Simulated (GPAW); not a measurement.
# Si chain with one N atom in line: current against bias, fitted and tested on a withheld row

System: Si chain with one N atom in line, 10 Si and 1 N in the cell. Cell as run: a = 9.000, b = 9.000, c = 23.115 Å, angles 90.0, 90.0, 90.0°, 11 atoms. From the study “A Si chain with one N atom in line: converging a transmission”.

Method: GPAW LCAO, PAW setups; Landauer transmission from Green's functions with principal layers (ASE), zero bias; GPAW LCAO, PAW setups; Landauer transmission from Green's functions with principal layers (ASE), zero bias (GPAW 26.7.0). Settings shared by all rows: DZP basis, PBE, grid spacing 0.18 Å, smearing width 0.1 eV, energies (-2, 2, 0.05) eV, broadening 0.0001 eV, 1×1×4 SCF mesh, 17 k-points along the leads, period 6.6 Å, temperature 200 K. The geometry was built from estimated bond lengths and not relaxed, so the numbers describe this model structure. The run had no spin polarisation, so a magnetic state, which chains and small molecules with open shells often have, wasn't tested. The currents use the zero-bias T(E) throughout, which holds only while the bias is small against the distance to the nearest feature.

Current through one cell, from the zero-bias transmission. not self-consistent under bias; the bias window is split evenly.

The table, with one value held back:

```
bias (V)  current (μA)
     0.1          16.4
     0.2          32.7
     0.5             ?
       1         157.4
     1.5         227.8
       2         291.0
```

Choose a law, fit it, and give the withheld current (bias = 0.5 V).

**Law.** With a transmission fixed at zero bias and a window split evenly, the current is odd in the bias: the first term is the conductance and the next ones follow the change of the transmission across the window. In symbols, I = c1 V + c3 V³ + c5 V⁵, with current in μA.

**Fit.** Least squares on 5 rows gives c1 = 162.777, c3 = -5.5722 and c5 = 0.31353.

```
bias (V)  computed     fit  computed − fit
     0.1      16.4   16.27            0.13
     0.2      32.7   32.51            0.19
       1     157.4  157.52           -0.12
     1.5     227.8  227.74            0.06
       2     291.0  291.01           -0.01
```

In this fit the linear term is a conductance of 2.1 G₀ (G₀ = 77.48 μS).

**Prediction.** At bias = 0.5 V the law predicts 80.70 μA. The computed value is 81.0 μA, 0.30 above the prediction (0.4 % of it). The row lies between fitted rows, so this is an interpolation. The miss is 2.5 times the rms residual of the fit, 0.12.

Run time: 38 s on 1 thread of Arm Neoverse V2, shared host (GPAW, transmission, PBE, LCAO, Si10N, 11 atoms, k-mesh 1×1×4, basis dzp, transverse mesh 1×1).

[Logs are printed without paths, hosts, clocks, repeated set-up lines and the standing remarks that a program may print on its own settings, such as how far it seeks lower states.]

[Hosts, paths, dates, database ids (printed as entryN), source tags and the programs' standing remarks are cut or masked in the printed files.]
